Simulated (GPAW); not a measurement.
# STM contrast on Al2O2 monolayer, part 2 of 2

What would a tunnelling microscope show on Al2O2 monolayer?

GPAW 26.7.0; GPAW, PAW setups; layer in a repeated cell with vacuum, relaxation of atoms and in-plane cell (the session's first sound run).

So far. Step 2 (Relaxation): The relaxation lowered the energy of the cell by 0.457 eV (energies extrapolated to zero smearing; the optimiser's log prints free energies). The largest force left on a free atom is 0.0087 eV/Å.

## Step 3: The slab's potential (continued)

Level of this step: GPAW, PAW setups; slab in vacuum (GPAW).

Local density of states summed over the bias window over a1 and a2. Sample bias 1.5 V, constant height 3.5 Å over the top atom.

Values in units of 1e-5 arbitrary, 16 rows by 16 columns:
```
1.7 1.7 1.7 1.7 1.7 1.7 1.7 1.7 1.7 1.7 1.7 1.7 1.7 1.7 1.7 1.7
1.7 1.7 1.7 1.7 1.7 1.7 1.7 1.7 1.7 1.7 1.7 1.7 1.7 1.7 1.7 1.7
1.7 1.7 1.7 1.7 1.7 1.7 1.7 1.7 1.7 1.7 1.7 1.7 1.7 1.7 1.7 1.7
1.7 1.7 1.7 1.7 1.7 1.7 1.7 1.7 1.7 1.7 1.7 1.7 1.7 1.7 1.7 1.7
1.7 1.7 1.7 1.7 1.7 1.7 1.7 1.7 1.7 1.7 1.7 1.7 1.7 1.7 1.7 1.7
1.7 1.7 1.7 1.7 1.7 1.7 1.7 1.7 1.7 1.7 1.7 1.7 1.7 1.6 1.7 1.7
1.7 1.7 1.7 1.7 1.7 1.7 1.7 1.7 1.7 1.7 1.7 1.7 1.6 1.6 1.7 1.7
1.7 1.7 1.7 1.7 1.7 1.7 1.7 1.7 1.7 1.7 1.7 1.6 1.6 1.6 1.7 1.7
1.7 1.7 1.7 1.7 1.7 1.7 1.7 1.7 1.7 1.7 1.6 1.6 1.6 1.6 1.7 1.7
1.7 1.7 1.7 1.7 1.7 1.7 1.7 1.7 1.7 1.6 1.6 1.6 1.6 1.6 1.7 1.7
1.7 1.7 1.7 1.7 1.7 1.7 1.7 1.7 1.6 1.6 1.6 1.6 1.6 1.6 1.7 1.7
1.7 1.7 1.7 1.7 1.7 1.7 1.7 1.6 1.6 1.6 1.6 1.6 1.6 1.6 1.7 1.7
1.7 1.7 1.7 1.7 1.7 1.7 1.6 1.6 1.6 1.6 1.6 1.6 1.6 1.6 1.7 1.7
1.7 1.7 1.7 1.7 1.7 1.7 1.7 1.7 1.7 1.7 1.7 1.7 1.7 1.7 1.7 1.7
1.7 1.7 1.7 1.7 1.7 1.7 1.7 1.7 1.7 1.7 1.7 1.7 1.7 1.7 1.7 1.7
1.7 1.7 1.7 1.7 1.7 1.7 1.7 1.7 1.7 1.7 1.7 1.7 1.7 1.7 1.7 1.7
```
Columns: a1 from 0 to 0.938; rows upwards: a2 from 0 to 0.938.

The layer is gapped, so the Fermi level lies somewhere inside the gap, set by smearing and numerics, and these work functions are no property of the material; the band edges below the vacuum level are. The potential is flat to 0.001 eV/Å where it is read, so the vacuum is wide enough.

## Step 4: A changed run

One more run, with changed settings.

File run.py:

```python
import json
import numpy as np
from ase import Atoms
from gpaw import GPAW, PW
from gpaw.external import ConstantElectricField

slab = Atoms(
    ['O', 'Al', 'Al', 'O'],
    positions=[
        [-0.00000, 1.70212, 9.00000],
        [-0.00000, 0.00000, 9.68085],
        [0.00000, -0.00000, 12.30588],
        [-0.00000, 1.70212, 12.98674]],
    cell=[[2.94816, -0.0, 0.0], [-1.47408, 2.55318, 0.0], [0.0, 0.0, 21.9867]],
    pbc=[True, True, False])

slab.calc = GPAW(mode=PW(500), xc='PBE', kpts={'size': (12, 12, 1), 'gamma': True},
                 occupations={'name': 'fermi-dirac', 'width': 0.05}, nbands='200%',
                 convergence={'density': 1e-05}, maxiter=100,
                 poissonsolver={'dipolelayer': 'xy'},
                 external=ConstantElectricField(1.5, [0, 0, 1]),
                 symmetry={'tolerance': 1e-3}, txt='slab.txt')
result = {}
energy = slab.get_potential_energy()
fermi = slab.calc.get_fermi_level()
v = slab.calc.get_electrostatic_potential().mean((0, 1)) - fermi
n = slab.calc.get_pseudo_density().mean((0, 1))
L = slab.cell[2, 2]
z = np.arange(len(v)) * L / len(v)
low, high = slab.positions[:, 2].min(), slab.positions[:, 2].max()
below, above = np.interp([low - 6.8, high + 6.8], z, v)
slopes = [np.interp(x, z, np.gradient(v, z)) for x in (low - 6.8, high + 6.8)]
eps = np.array([[slab.calc.get_eigenvalues(k, s) for k in range(len(slab.calc.get_ibz_k_points()))]
                for s in range(slab.calc.get_number_of_spins())]) - fermi
top, bottom = eps[eps < 0].max(), eps[eps > 0].min()
dipole = slab.get_dipole_moment()[2]
print(f'energy {energy:.4f} eV, Fermi level {fermi:.4f} eV, dipole {dipole:.5f} e A')
print(f'potential 6.8 A off the faces, from the Fermi level: lower {below:.4f} eV, upper {above:.4f} eV')
print(f'slope of the potential there: lower {slopes[0]:.5f}, upper {slopes[1]:.5f} eV/A')
print(f'nearest levels on the mesh: {top:.4f} and {bottom:.4f} eV')
print('magnetic moment', round(slab.get_magnetic_moment(), 3))
result.update(energy=energy, fermi=fermi, dipole=dipole, below=below, above=above, slopes=slopes, edges=[top, bottom],
              z=z.tolist(), v=v.tolist(), n=n.tolist(), positions=slab.positions.tolist(),
              forces=slab.get_forces(apply_constraint=False).tolist(), moments=slab.get_magnetic_moments().tolist())
json.dump(result, open('result.json', 'w'))
```

The run is started by

```
OMP_NUM_THREADS=1 OPENBLAS_NUM_THREADS=1 python run.py
```

Output:

```text
energy -26.2271 eV, Fermi level -3.4696 eV, dipole 0.54878 e A
potential 6.8 A off the faces, from the Fermi level: lower 14.4368 eV, upper 1.7867 eV
slope of the potential there: lower -0.61321, upper 0.01818 eV/A
nearest levels on the mesh: -0.1194 and 0.0408 eV
magnetic moment 0.0
```

It took 69 s on 1 thread of AMD EPYC 9B14 (Zen 4), shared host; peak memory 0.35 GiB.

The run finished. A setting was moved off its sound value on purpose, so it serves as a test and not as the result.

The fault put into the input: a field far too strong (field = 1.5).

Side by side:

| quantity | this run | sound run | difference |
| --- | --- | --- | --- |
| dipole along the normal (e·Å) | 0.54878 | 3.217e-4 | 0.548 |

The two runs differ clearly in the dipole along the normal: 0.549 e·Å against 3.2e-4 e·Å.

## Step 5: Outcome

```json
{
  "work function, upper and lower face (Fermi level placed in the gap by the smearing)": "4.429 and 4.437 eV",
  "ionisation energy from the upper face (highest filled level on the mesh)": "5.04 eV",
  "electron affinity from the upper face (lowest empty Kohn-Sham level on the mesh)": "3.80 eV",
  "dipole along the normal": "3.2e-4 e Å",
  "corrugation at -2 V": "0.361 Å",
  "corrugation at -1 V": "0.422 Å as printed, 0.29 Å or less without short-wave noise",
  "corrugation at 1.5 V": "0.0448 Å"
}
```

In words: At -1 V GPAW's map carries short-wave noise, which can't be real at this height: without waves under 1.5 Å it spans 0.29 Å against 0.42 Å printed. The reading below uses the filtered value, which may still be too high. The corrugation at constant current is largest at -2 V, where the tip height varies by 0.36 Å over the cell. Negative sample bias images filled states, positive bias empty ones. The levels nearest the Fermi level on the mesh lie 1.24 eV apart, so the slab is gapped there: the smearing puts the Fermi level inside the gap, and from either face the ionisation energy is the work function plus 0.61 eV. Both are Kohn-Sham levels on the mesh, and semilocal gaps are too small, so the affinity tends to come out too large and the ionisation energy too small. The images are of Tersoff-Hamann type: an s-wave tip, no tip-sample forces, heights closer than in a microscope. Biases count from a Fermi level whose place in the gap is arbitrary, so only their reach past the band edges has a meaning. The small printed dipole stands for a step of -7.7 meV from the lower to the upper face, and the probes find -7.9 meV; values this small are near the numerical noise of both. The layer's cell and atoms come from the relaxation; spin-orbit coupling and temperature are left out.

[Logs are printed without paths, hosts, clocks, repeated set-up lines and the standing remarks that a program may print on its own settings, such as how far it seeks lower states.]

[Hosts, paths, dates, database ids (printed as entryN), source tags and the programs' standing remarks are cut or masked in the printed files.]
